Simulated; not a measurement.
**SiC/Mg: a contact from a semiconductor to a metal**

Is SiC/Mg a contact for electrons or for holes? The semiconductor is SiC zinc blende(111), undoped, with its far face capped by hydrogen, and the metal is Mg hcp(0001), in direct contact. After relaxation the nearest pair at the metal is Mg–Si at 3.00 Å, at a slant. The common net has a side of 3.097 Å, which strains the semiconductor by +0.0 % and the metal by -2.9 %, against typed lattice constants near PBE's. The first steps treat the bulk crystals alone.

Method: PBE DFT, plane waves, PAW files, in the first sound run; inputs show where later runs differ.

Report form: the programs' logs are mostly left out.

**1. Starting point**

The structure is cubic, space group F-43m (No. 216). The conventional cell has a = 4.380 Å, b = 4.380 Å, c = 4.380 Å, α = 90.00°, β = 90.00°, γ = 90.00°. Nearest to Si lie 4 C at 1.90 Å. C has 4 Si at 1.90 Å nearest. Farther neighbours are not listed.

**2. Layer spacing of the electrode, 6 atoms, electrode SiC zinc blende(111)**

The electrode is held to the junction's net and relaxed along the normal; its spacing is used for the ideal lead layers.

Input file input.yaml:

```yaml
crystal:
  lattice:
    - [3.097, 0.0, 0.0]
    - [-1.5485, 2.6820806755, 0.0]
    - [0.0, 0.0, 7.5866014998]
  atoms:
    - { symbol: Si, position: [0.0, 0.0, 0.0] }
    - { symbol: C, position: [0.0, 0.0, 0.25] }
    - { symbol: Si, position: [0.3333333333, 0.6666666667, 0.3333333333] }
    - { symbol: C, position: [0.3333333333, 0.6666666667, 0.5833333333] }
    - { symbol: Si, position: [0.6666666667, 0.3333333333, 0.6666666667] }
    - { symbol: C, position: [0.6666666667, 0.3333333333, 0.9166666667] }
kpoints:
  mp_grid: { grid: [12, 12, 4] }
scf:
  occupations: { method: fermi_dirac, width: 0.1 }
  max_iter: 150
hamiltonian:
  xc: pbe
relax:
  f_tol: 0.01
  max_steps: 40
  cell: { fix: [a, b, angles] }
```

Command:

```console
> dft run input.yaml --threads 4 --pin off --max-ram 12288MiB --backend cpu --events-out ev --progress --plain --runs-dir out
```

The job ended after 7.1 s (4 threads of Arm Neoverse V1, shared host; peak memory 0.43 GiB; 25 s of CPU time).

Little changed from the start: no atom moved by 0.005 Å and no cell edge by 0.1 %.

Numbers from this step:

```yaml
free_energy: -2661.4807 eV
fermi_energy: 10.07 eV
pressure: -0.01165 GPa
```

**3. Layer spacing of the electrode, 2 atoms, electrode Mg hcp(0001)**

System of this step: Mg. Symmetry: P6_3/mmc, No. 194, hexagonal system. The conventional cell has a = 3.097 Å, b = 3.097 Å, c = 5.296 Å, α = 90.00°, β = 90.00°, γ = 120.00°. Mg has 12 Mg at 3.10 to 3.20 Å nearest.

input.yaml, the sections that differ from step 2:

```yaml
crystal:
  lattice:
    - [3.097, 0.0, 0.0]
    - [-1.5485, 2.6820806755, 0.0]
    - [0.0, 0.0, 5.295915047]
  atoms:
    - { symbol: Mg, position: [0.0, 0.0, 0.0] }
    - { symbol: Mg, position: [0.3333333333, 0.6666666667, 0.5] }
kpoints:
  mp_grid: { grid: [12, 12, 6] }
# scf, hamiltonian, relax: as in step 2
```

Wall time 2.4 s (4 threads); peak memory 0.32 GiB.

Relaxation path:

| step | energy less that of the first step (eV) | largest force component (eV/Å) | pressure (GPa) | volume (Å³) |
| --- | --- | --- | --- | --- |
| 1 | 0.0000 | 0.0000 | 1.88 | 43.99 |
| 2 | -0.0011 | 0.0000 | 2.14 | 43.68 |
| 3 | -0.0014 | 0.0000 | 2.44 | 43.34 |
| 4 | -0.0015 | 0.0000 | 2.38 | 43.40 |
| 5* | -0.0015 | 0.0000 | 2.38 | 43.40 |

Relaxation steps marked * repeat the geometry before them on a plane-wave basis chosen anew for their cell, so energy and pressure can jump there.

Forces are held to the 24 operations that the run works with; a distortion that breaks them can't arise in this run.

| conventional cell, symmetrised | before | after | change |
| --- | --- | --- | --- |
| a (Å) | 3.097 | 3.097 | -0.0 % |
| b (Å) | 3.097 | 3.097 | -0.0 % |
| c (Å) | 5.296 | 5.225 | -1.3 % |
| volume (Å³/atom) | 22.00 | 21.70 | -1.3 % |

The relaxed structure:

```cif
data_structure
_symmetry_space_group_name_H-M 'P 1'
_symmetry_Int_Tables_number 1
_cell_length_a 3.0970
_cell_length_b 3.0970
_cell_length_c 5.2254
_cell_angle_alpha 90.000
_cell_angle_beta 90.000
_cell_angle_gamma 120.000
_cell_volume 43.40
loop_
_atom_site_label
_atom_site_type_symbol
_atom_site_fract_x
_atom_site_fract_y
_atom_site_fract_z
_atom_site_occupancy
Mg1 Mg 0.00000 0.00000 0.00000 1
Mg2 Mg 0.33333 0.66667 0.50000 1
```

This step gave:

| Quantity | Value |
| --- | --- |
| free energy | -3847.5902 eV |
| Fermi energy | 6.125 eV |
| pressure | 2.378 GPa |

**4. Relaxation**

System of this step: SiC/Mg. The cell holds 18 atoms: 6 C, 6 Si, 5 Mg and 1 H. Its edges and angles: a = 3.097 Å, b = 3.097 Å, c = 41.738 Å, α = 90.0°, β = 90.0°, γ = 120.0°. Vacuum lies along c.

The bonds at the contact set its dipole, and with it the barrier heights, so the interface is relaxed first in a short slab. The dipole correction removes the field between the unlike outer faces.

Input file input.yaml:

```yaml
crystal:
  lattice:
    - [3.097, 0.0, 0.0]
    - [-1.5485, 2.6820806755, 0.0]
    - [0.0, 0.0, 41.7377452545]
  atoms:
    - { symbol: C, position: [0.0, 0.0, 0.1916730276] }
    - { symbol: Si, position: [0.33333333, 0.66666667, 0.206820391] }
    - { symbol: C, position: [0.33333333, 0.66666667, 0.2522624809] }
    - { symbol: Si, position: [0.66666667, 0.33333333, 0.2674098443] }
    - { symbol: C, position: [0.66666667, 0.33333333, 0.3128519342] }
    - { symbol: Si, position: [0.0, 0.0, 0.3279992976] }
    - { symbol: C, position: [0.0, 0.0, 0.3740008242] }
    - { symbol: Si, position: [0.33333333, 0.66666667, 0.3891481875] }
    - { symbol: C, position: [0.33333333, 0.66666667, 0.4345902775] }
    - { symbol: Si, position: [0.66666667, 0.33333333, 0.4497376408] }
    - { symbol: C, position: [0.66666667, 0.33333333, 0.4951797308] }
    - { symbol: Si, position: [0.0, 0.0, 0.5103270941] }
    - { symbol: Mg, position: [0.33333333, 0.66666667, 0.5545559546] }
    - { symbol: Mg, position: [0.0, 0.0, 0.617998709] }
    - { symbol: Mg, position: [0.33333333, 0.66666667, 0.6814414635] }
    - { symbol: Mg, position: [0.0, 0.0, 0.7448842179] }
    - { symbol: Mg, position: [0.33333333, 0.66666667, 0.8083269724] }
    - { symbol: H, position: [0.0, 0.0, 0.1653179863] }
kpoints:
  mp_grid: { grid: [8, 8, 1] }
scf:
  occupations: { method: fermi_dirac, width: 0.1 }
  max_iter: 150
hamiltonian:
  xc: pbe
efield:
  axis: 3
  dipole_correction: true
relax:
  f_tol: 0.04
  max_steps: 60
output:
  forces: true
```

Wall time 34 s (4 threads); peak memory 0.85 GiB; 2.2 min of CPU time.

Step by step:

| step | energy less that of the first step (eV) | largest force component (eV/Å) |
| --- | --- | --- |
| 1 | 0.0000 | 2.4549 |
| 2 | -0.4317 | 0.9553 |
| 3 | -0.5893 | 0.1178 |
| 4 | -0.6147 | 0.1365 |
| 5 | -0.6120 | 0.4020 |
| 6 | -0.6161 | 0.0053 |

Relaxation step 5 was tried and not accepted.

Forces are held to the 6 operations that the run works with; a distortion that breaks them can't arise in this run.

The atoms that moved most (Å):

| atom | dx | dy | dz | length |
| --- | --- | --- | --- | --- |
| Mg13 | 0.000 | 0.000 | 0.438 | 0.438 |
| Mg14 | 0.000 | 0.000 | 0.373 | 0.373 |
| Mg15 | 0.000 | 0.000 | 0.295 | 0.295 |
| Mg16 | 0.000 | 0.000 | 0.231 | 0.231 |
| Mg17 | 0.000 | 0.000 | 0.204 | 0.204 |
| Si10 | 0.000 | 0.000 | -0.143 | 0.143 |
| C11 | 0.000 | 0.000 | -0.141 | 0.141 |
| Si8 | 0.000 | 0.000 | -0.139 | 0.139 |

This step gave:

* free energy: -14957.0429 eV
* Fermi energy: 4.703 eV

The largest force component on a free atom ends at 0.0053 eV/Å. At one or more of this run's solves the program warned of density in the dipole ramp over its bound, where dipole, forces and levels can be off.

**5. The contact's transmission, atomic planes in the barrier 6, gap between the electrodes 10.01 Å**

This step: PBE DFT, plane waves, PAW files; ballistic transmission by layer matching between semi-infinite leads.

System of this step: SiC/Mg. The cell holds 39 atoms: 13 C, 13 Si, 12 Mg and 1 H. Cell: a = 3.097 Å, b = 3.097 Å, c = 91.164 Å, α = 90.0°, β = 90.0°, γ = 120.0°. Regions: left electrode, 20 atoms (10 C and 10 Si); barrier, 6 atoms (3 C and 3 Si); right electrode, 12 atoms (12 Mg). Vacuum lies along c.

The semiconductor is one lead and the metal the other. The lead's open channels mark its band edges against the Fermi level.

Input file input.yaml:

```yaml
crystal:
  lattice:
    - [3.097, 0.0, 0.0]
    - [-1.5485, 2.6820806755, 0.0]
    - [0.0, 0.0, 91.1638513143]
  atoms:
    - { symbol: C, position: [0.66666667, 0.33333333, 0.165635828] }
    - { symbol: Si, position: [0.0, 0.0, 0.1725695998] }
    - { symbol: C, position: [0.0, 0.0, 0.1933734937] }
    - { symbol: Si, position: [0.33333333, 0.66666667, 0.2003072655] }
    - { symbol: C, position: [0.33333333, 0.66666667, 0.2211111594] }
    - { symbol: Si, position: [0.66666667, 0.33333333, 0.2280449312] }
    - { symbol: C, position: [0.66666667, 0.33333333, 0.2488488251] }
    - { symbol: Si, position: [0.0, 0.0, 0.2557825968] }
[... 27 atom lines left out ...]
    - { symbol: Mg, position: [0.0, 0.0, 0.7891119862] }
    - { symbol: Mg, position: [0.33333333, 0.66666667, 0.8177711722] }
    - { symbol: Mg, position: [0.0, 0.0, 0.8464303581] }
    - { symbol: H, position: [0.66666667, 0.33333333, 0.1535696419] }
kpoints:
  mp_grid: { grid: [12, 12, 1] }
scf:
  occupations: { method: fermi_dirac, width: 0.1 }
  max_iter: 150
hamiltonian:
  xc: pbe
efield:
  axis: 3
  dipole_correction: true
output:
  transmission:
    kmesh: [18, 18]
    e_range: [-2.5, 2.5]
    de: 0.05
    leads: [[8, 10], [32, 34]]
  dos: { projected: true, e_range: [-6, 5], de: 0.05 }
  write_potential: true
  write_density: true
  volumetric_format: npy
  elf: true
```

Wall time 4 min (4 threads); peak memory 3.8 GiB; 15 min of CPU time.

Numbers from this step:

```
free energy                                         : -34633.6980 eV
Fermi energy                                        : 4.851 eV
level to which the leads are filled                 : 0 eV from the Fermi level
transmission at the Fermi level (a spin, zone mean) : 0
channels of the lower lead                          : 0
channels of the upper lead                          : 0.8735
potential step in the lower lead                    : 3.5 meV
potential step in the upper lead                    : 8.2 meV
work function, upper face                           : 3.721 eV
work function, lower face                           : 3.162 eV
dipole moment                                       : -0.02568 e·Å
dipole field                                        : -0.006135 V/Å
```

One spin. Transmission, zone mean against energy, zero at the Fermi level:

| energy (eV) | transmission, zone mean |
| --- | --- |
| -2.50 | 0.594 |
| -2.35 | 0.575 |
| -2.25 | 0.532 |
| -2.10 | 0.446 |
| -1.95 | 0.358 |
| -1.80 | 0.271 |
| -1.70 | 0.208 |
| -1.55 | 0.142 |
| -1.40 | 0.0647 |
| -1.30 | 0.0523 |
| -1.15 | 0.0148 |
| -1.00 | 0 |
| -0.90 | 0 |
| -0.75 | 0 |
| -0.60 | 0 |
| -0.45 | 0 |
| -0.35 | 0 |
| -0.20 | 0 |
| -0.05 | 0 |
| 0.00 | 0 |
| 0.05 | 0 |
| 0.20 | 0 |
| 0.35 | 0.00289 |
| 0.45 | 0.00824 |
| 0.60 | 0.0324 |
| 0.75 | 0.0433 |
| 0.90 | 0.0858 |
| 1.00 | 0.103 |
| 1.15 | 0.131 |
| 1.30 | 0.162 |
| 1.40 | 0.186 |
| 1.55 | 0.223 |
| 1.70 | 0.241 |
| 1.80 | 0.238 |
| 1.95 | 0.289 |
| 2.10 | 0.310 |
| 2.25 | 0.349 |
| 2.35 | 0.389 |
| 2.40 | 0.412 |
| 2.50 | 0.391 |

One spin. Table of open channels, zone mean by energy, zero at the Fermi level:

| energy (eV) | lower lead | upper lead |
| --- | --- | --- |
| -2.400 | 1.35 | 0.836 |
| -2.200 | 1.24 | 0.873 |
| -2.000 | 0.972 | 0.929 |
| -1.800 | 0.676 | 0.944 |
| -1.600 | 0.472 | 0.907 |
| -1.400 | 0.306 | 0.948 |
| -1.200 | 0.157 | 1.00 |
| -1.000 | 0 | 1.02 |
| -0.800 | 0 | 0.910 |
| -0.600 | 0 | 0.836 |
| -0.400 | 0 | 0.806 |
| -0.200 | 0 | 0.892 |
| 0.000 | 0 | 0.873 |
| 0.200 | 0 | 0.929 |
| 0.400 | 0.00926 | 0.954 |
| 0.600 | 0.0648 | 1.05 |
| 0.800 | 0.102 | 1.27 |
| 1.000 | 0.139 | 1.27 |
| 1.200 | 0.176 | 1.25 |
| 1.400 | 0.269 | 1.32 |
| 1.600 | 0.306 | 1.32 |
| 1.800 | 0.343 | 1.19 |
| 2.000 | 0.472 | 1.28 |
| 2.200 | 0.528 | 1.34 |
| 2.400 | 0.602 | 1.47 |

Projected DOS an atom over height of the atomic layer and energy from the Fermi level. Layers: H C Si C Si C Si C Si C Si C Si C Si C Si C Si C Si C Si C Si C Si Mg Mg Mg Mg Mg Mg Mg Mg Mg Mg Mg Mg; projections on atoms miss part of the total, and the computed bands can run out at the top of the range; a column is the mean of 3 neighbouring layers, the last of those left over.

Ten even steps from '_' (0.000 states/eV) to '@' (0.640 states/eV), each cell a mean:
```
====++==++==++====________
====++==++==++====________
--==++==++==++====________
::::--::--::--::==________
::::::::::::::::--........
__..............::........
__..............::........
________________::::......
________________..::::::::
________________..::::::..
________________..........
________________....::::::
..::..::..::..::::::------
--++--**--**--++==--======
==%%++%%++%%++%%**----====
++@@**@@**@@**@@**========
++@@##@@##@@##@@**--======
++@@##@@##@@##@@##------==
==@@**%%##%%##%%**--====--
++##++##**##**##**--------
++++++++==++==++++::----::
**++++++++++++**++::::::::
```
Columns: height of the atomic layer (Å) from 14.9 to 74.5 (not evenly spaced); rows upwards: energy from the Fermi level (eV) from -6 to 5.

Electrostatic potential energy in the ca plane at fractional y = 1.000, with atoms of Si and C and Mg within 0.2 Å of it. With pseudopotentials it is smooth inside the atoms' cores, unlike the true potential.

Ten even steps from '0' (-52 eV) to '9' (7 eV), each cell a mean:
```
67302899999999998400269999999984004899999999
89877999999999999754689999999997557999999999
99998889999888999988999998899999889999988999
99998789998778999999999988889999999999888899
99998889998888999999999988899999999999988899
99988899999989999877899999999998888999999999
78635899999999998621379999999986226899999999
67101799999999998300169999999983003899999999
```
Columns run along c (16.0 Å, from fractional 0.43 to 0.61 of the cell; values clipped at the 3rd and 97th percentile), rows up along a (3.1 Å). Atoms in or near the plane, at fractional coordinates: C at (0.44, 0.00), Si at (0.51, 0.00), Mg at (0.56, 0.00).

Valence density in the ca plane at fractional y = 1.000, with atoms of Si and C and Mg within 0.2 Å of it. It is the smooth field of the valence electrons, not physical close to the nuclei.

Ten even steps from '0' (0.0 e/Å³) to '9' (1.8 e/Å³), each cell a mean:
```
00000000000000000000111013589731000000000111
00000000000000000000122212245421000111000122
00000000000000000000122210112211012222111122
00000000000000000001122100001111113442111222
00000000000000000001122110011211112332111222
00000000000000000000122211123321001121001122
00000000000000000000121112468631000000000121
00000000000000000000110014699841000000000110
```
Columns run along c (16.0 Å, from fractional 0.08 to 0.26 of the cell), rows up along a (3.1 Å). Atoms in or near the plane, at fractional coordinates: Si at (0.17, 0.00), C at (0.19, 0.00), Si at (0.26, 0.00).

ELF in the ca plane at fractional y = 1.000, with atoms of Si and C and Mg within 0.2 Å of it. It is the smooth field of the valence electrons, not physical close to the nuclei.

Ten even steps from '0' (0.02) to '9' (0.93), each cell a mean:
```
99635740000000013322499976555303333046776665
67789841123431125765578753345520220256544555
23578632368873235786444410025552112454200145
00234324579984345775212100004665555553000035
11356533579984345776322200014654334554100135
35689741246652135786566631135531000355322355
78768841001211014543589865445411331146666665
99503740000000013213599976555303223046777765
```
Columns run along c (16.0 Å, from fractional 0.43 to 0.61 of the cell), rows up along a (3.1 Å). Atoms in or near the plane, at fractional coordinates: C at (0.44, 0.00), Si at (0.51, 0.00), Mg at (0.56, 0.00).

The semiconductor's channels close between -1.10 and +0.35 eV. In the worse lead the potential repeats within 8.2 meV, which the program lets pass.

(Part 1 of 3 ends here.)

[Logs are printed without paths, hosts, clocks, repeated set-up lines and the standing remarks that a program may print on its own settings, such as how far it seeks lower states.]

[Hosts, paths, dates, database ids (printed as entryN), source tags and the programs' standing remarks are cut or masked in the printed files.]
